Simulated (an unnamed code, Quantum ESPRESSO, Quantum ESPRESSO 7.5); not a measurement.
# 2H-HfBr2, 1 layer: biaxial strain by an ASE script

How do the band edges of 2H-HfBr2, 1 layer move against the vacuum when the sheet is stretched?

Main program and level: Quantum ESPRESSO 7.5; plane-wave DFT, PBE, GBRV ultrasoft pseudopotentials (geometry by the unnamed code with PAW datasets; geometry under PBE).

Report form: the programs' logs are mostly left out.

## Step 1: Set-up

The cell holds 3 atoms: 2 Br and 1 Hf. Cell: a = 3.798 Å, b = 3.798 Å, c = 18.742 Å, α = 90.0°, β = 90.0°, γ = 120.0°. It derives from HfBr2. Vacuum lies along c.

This sheet is a model structure: its symmetry is held, and its stability is not tested here.

## Step 2: Geometry from the unnamed code

A relaxation in the unnamed code fixes the structure of this slab for the runs on it.

Input file input.yaml:

```yaml
crystal:
  lattice:
    - [3.7983, 0.0, 0.0]
    - [-1.89915, 3.2894242912, 0.0]
    - [0.0, 0.0, 18.7415390523]
  atoms:
    - { symbol: Br, position: [0.3333333333, 0.6666666667, 0.4001805817] }
    - { symbol: Hf, position: [0.0, 0.0, 0.5] }
    - { symbol: Br, position: [0.3333333333, 0.6666666667, 0.5998194183] }
kpoints:
  mp_grid: { grid: [12, 12, 1] }
hamiltonian:
  xc: pbe
scf:
  occupations: { method: fermi_dirac, width: 0.05 }
  convergence: { dr2_threshold: 1.0e-08 }
efield:
  axis: 3
  dipole_correction: true
  ramp_position: 0.97
  ramp_width: 0.04
relax:
  f_tol: 0.01
  cell: { fix: [c, alpha, beta] }
output:
  write_potential: true
  write_density: true
  volumetric_format: npy
```

The run is started by

```
$ dft run input.yaml --threads 4 --pin off --max-ram 8192MiB --backend cpu --events-out ev --progress --plain --runs-dir out
```

Wall time 13 s (4 threads of Arm Neoverse V2, shared host); peak memory 0.59 GiB.

Step by step:

```
step  energy less that of the first step (eV)  largest force component (eV/Å)  pressure (GPa)  volume (Å³)
   1                                   0.0000                          0.8273           -3.21       234.16
   2                                  -0.4417                          0.2503           -0.52       211.60
   3                                  -0.4793                          0.1680            0.47       190.42
   4                                  -0.5115                          0.0042           -0.05       198.97
   5                                  -0.5116                          0.0021            0.00       198.54
  6*                                  -0.5102                          0.0021            0.00       198.54
```

Relaxation steps marked * repeat the geometry before them on a plane-wave basis chosen anew for their cell, so energy and pressure can jump there.

```
cell as run  before  after  change
      a (Å)   3.798  3.497  -7.9 %
      b (Å)   3.798  3.497  -7.9 %
```

The atoms that moved most (Å, along periodic axes as changes of fractional coordinates times the final cell, across vacuum about the mean position):

```
atom     dx     dy      dz  length
 Br3  0.000  0.000  -0.022   0.022
 Br1  0.000  0.000   0.022   0.022
```

The relaxed structure:

```xyz
3
Lattice="3.4975 0.0000 0.0000 -1.7487 3.0289 0.0000 0.0000 0.0000 18.7415" Properties=species:S:1:pos:R:3
Br    0.0000    2.0193    7.5222
Hf    0.0000    0.0000    9.3708
Br    0.0000    2.0193   11.2193
```

This step gave:

| Quantity | Value |
| --- | --- |
| free energy | -21291.1106 eV |
| Fermi energy | 2.438 eV |
| gap by band count | 0.8886 eV |
| symmetry operations | 6 |
| dipole along the normal | 1.08e-6 e·Å |
| vacuum level at the upper face over a Fermi level inside the gap | 3.027 eV |
| vacuum level at the lower face over a Fermi level inside the gap | 3.027 eV |

## Step 3: Running the series

Under ESM bc1 levels count from the vacuum, or from the mean of the two vacuum levels where the sheet has a dipole, so band edges at unlike strains can be compared.

Level of this step: plane-wave DFT, PBE, GBRV ultrasoft pseudopotentials (Quantum ESPRESSO 7.5).

Input file run.py:

```python
import json
import numpy as np
from ase import Atoms
from ase.calculators.espresso import Espresso, EspressoProfile

profile = EspressoProfile(command='mpirun -n 4 pw.x -nk 4', pseudo_dir='../pseudo')
pseudopotentials = {'Br': 'br_pbe_v1.4.uspp.F.UPF', 'Hf': 'hf_pbe_v1.uspp.F.UPF'}
system = {'ecutwfc': 40, 'ecutrho': 200, 'occupations': 'smearing', 'smearing': 'fd', 'degauss': 0.002}


def calculator(name, kpts, **extra):
    data = dict(control=dict(tprnfor=True, verbosity='high', disk_io='none'),
                system=system | extra,
                electrons=dict(conv_thr=1e-09, mixing_beta=0.4, mixing_mode='plain',
                               electron_maxstep=100))
    return Espresso(profile=profile, directory=name, pseudopotentials=pseudopotentials, kpts=kpts, input_data=data)


def centre(atoms):
    z = atoms.positions[:, 2]
    atoms.positions[:, 2] -= (z.max() + z.min()) / 2  # ESM wants the slab about z = 0
    return atoms

sheet = Atoms(
    ['Br', 'Hf', 'Br'],
    scaled_positions=[
        [0.3333333333, 0.6666666667, 0.4013650058],
        [0.0000000000, 0.0000000000, 0.5000000182],
        [0.3333333333, 0.6666666667, 0.5986349759]],
    cell=[
        [3.497472010650, 0.000000000000, 0.000000000000],
        [-1.748736005325, 3.028899610248, 0.000000000000],
        [0.000000000000, 0.000000000000, 18.741539052300]],
    pbc=True)

rows = []
for strain in [-0.03, -0.015, 0.0, 0.015, 0.03]:
    atoms = sheet.copy()
    atoms.set_cell(sheet.cell.array * [[1 + strain], [1 + strain], [1]], scale_atoms=True)
    atoms = centre(atoms)
    atoms.calc = calculator(f's{strain:+.3f}', (12, 12, 1), assume_isolated='esm', esm_bc='bc1', nbnd=17)
    energy = atoms.get_potential_energy()
    levels = np.array([atoms.calc.get_eigenvalues(kpt=i) for i in range(len(atoms.calc.get_ibz_k_points()))])
    top, bottom = levels[:, 12].max(), levels[:, 13].min()
    direct = (levels[:, 13] - levels[:, 12]).min()
    rows.append([strain, energy, top, bottom, direct])
    print(f'strain {strain:+.3f}: E = {energy:.5f} eV, valence top {top:.3f}, conduction bottom {bottom:.3f}, '
          f'gap {bottom - top:.3f}, least direct gap {direct:.3f} eV')

x, energy, top, bottom, direct = np.array(rows).T
area = np.linalg.norm(np.cross(*sheet.cell[:2]))
stiffness = np.polyfit(x, energy, 2)[0] / area * 16.0218  # C11 + C12, heights clamped
print(f'valence and conduction edges move by {np.polyfit(x, top, 1)[0]:.2f} and {np.polyfit(x, bottom, 1)[0]:.2f} eV per unit biaxial strain')
print(f'C11 + C12 with clamped heights: {stiffness:.1f} N/m')
json.dump(dict(rows=rows, stiffness=stiffness), open('result.json', 'w'))
```

The run is started by

```
$ OMP_NUM_THREADS=1 python run.py
```

Numbers from this step:

```
biaxial stiffness : 122.9 N/m
```

Band edge from the vacuum level against biaxial strain:

```
biaxial strain (%)  valence top (eV)  conduction bottom (eV)
             -3.00             -3.34                   -2.54
             -1.50             -3.38                   -2.54
              0.00             -3.43                   -2.54
              1.50             -3.47                   -2.55
              3.00             -3.51                   -2.56
```

Table of gap by biaxial strain:

```
biaxial strain (%)  on the mesh (eV)  least direct (eV)
             -3.00             0.797               1.73
             -1.50             0.842               1.71
              0.00             0.882               1.68
              1.50             0.919               1.63
              3.00             0.950               1.56
```

The energy over the lowest by biaxial strain:

```
biaxial strain (%)  energy over the lowest (meV)
             -3.00                          79.8
             -1.50                          19.4
              0.00                             0
              1.50                          17.8
              3.00                          66.8
```

## Step 4: Running the series: PBE, PseudoDojo norm-conserving

Level of this step: plane-wave DFT, PBE, PseudoDojo norm-conserving pseudopotentials (Quantum ESPRESSO 7.5).

run.py, as its differences from the input of step 3:

```diff
@@ -6,4 +6,4 @@
 profile = EspressoProfile(command='mpirun -n 4 pw.x -nk 4', pseudo_dir='../pseudo')
-pseudopotentials = {'Br': 'br_pbe_v1.4.uspp.F.UPF', 'Hf': 'hf_pbe_v1.uspp.F.UPF'}
-system = {'ecutwfc': 40, 'ecutrho': 200, 'occupations': 'smearing', 'smearing': 'fd', 'degauss': 0.002}
+pseudopotentials = {'Br': 'Br.dojo-sr-pbe-0.4.1-standard.upf', 'Hf': 'Hf.dojo-sr-pbe-0.4.1-standard.upf'}
+system = {'ecutwfc': 50, 'ecutrho': 200, 'occupations': 'smearing', 'smearing': 'fd', 'degauss': 0.002}
```

The run is started by

```
$ OMP_NUM_THREADS=1 python run.py
```

This step gave:

| Quantity | Value |
| --- | --- |
| biaxial stiffness | 122.8 N/m |

The band edge from the vacuum level by biaxial strain:

```
biaxial strain (%)  valence top (eV)  conduction bottom (eV)
             -3.00             -3.32                   -2.52
             -1.50             -3.37                   -2.52
              0.00             -3.41                   -2.52
              1.50             -3.46                   -2.53
              3.00             -3.50                   -2.55
```

Table of gap by biaxial strain:

```
biaxial strain (%)  on the mesh (eV)  least direct (eV)
             -3.00             0.804               1.73
             -1.50             0.849               1.72
              0.00             0.889               1.69
              1.50             0.925               1.63
              3.00             0.956               1.56
```

Table of energy over the lowest by biaxial strain:

```
biaxial strain (%)  energy over the lowest (meV)
             -3.00                          76.0
             -1.50                          17.4
              0.00                             0
              1.50                          19.0
              3.00                          70.1
```

## Step 5: Worked from the printed numbers

Under equal strain ε in the plane, E = A (C11 + C12) ε². From the points at ±1.5 %: d²E/dε² = (19.39 + 17.84 − 2 × 0.00) meV / 0.015² = 165 eV, and 165/(2 × 10.593 Å²) × 16.02 = 125 N/m.

## Step 6: Summary of results

* C11 + C12, heights clamped, PBE, GBRV ultrasoft: 123 N/m
* gap on the mesh at zero strain, PBE, GBRV ultrasoft: 0.88 eV
* valence top below the vacuum at zero strain, PBE, GBRV ultrasoft: 3.43 eV
* shift of the valence top per unit biaxial strain, PBE, GBRV ultrasoft: -2.9 eV
* shift of the conduction bottom per unit biaxial strain, PBE, GBRV ultrasoft: -0.4 eV
* C11 + C12, heights clamped, PBE, PseudoDojo norm-conserving: 123 N/m
* gap on the mesh at zero strain, PBE, PseudoDojo norm-conserving: 0.89 eV
* valence top below the vacuum at zero strain, PBE, PseudoDojo norm-conserving: 3.41 eV
* shift of the valence top per unit biaxial strain, PBE, PseudoDojo norm-conserving: -3.0 eV
* shift of the conduction bottom per unit biaxial strain, PBE, PseudoDojo norm-conserving: -0.5 eV

What this shows: The sheet's biaxial stiffness comes to 123 N/m and its gap at zero strain to 0.88 eV (PBE, GBRV ultrasoft). From −3 % to +3 % the gap on the mesh goes from 0.80 to 0.95 eV; it is indirect at every strain. Heights are clamped under strain, which makes a sheet with several atomic planes too stiff. Semilocal gaps are too small. Spin-orbit coupling is left out; depending on the atoms that carry the levels of interest, it can split and shift them by tenths of an eV to an eV or more.

[Logs are printed without paths, hosts, clocks, repeated set-up lines and the standing remarks that a program may print on its own settings, such as how far it seeks lower states.]

[Hosts, paths, dates, database ids (printed as entryN), source tags and the programs' standing remarks are cut or masked in the printed files.]

[Maps of the electrostatic potential energy from the unnamed code leave out the sawtooth potential of an applied field or a dipole correction, so their vacuum need not be flat; planar profiles and work functions include it.]
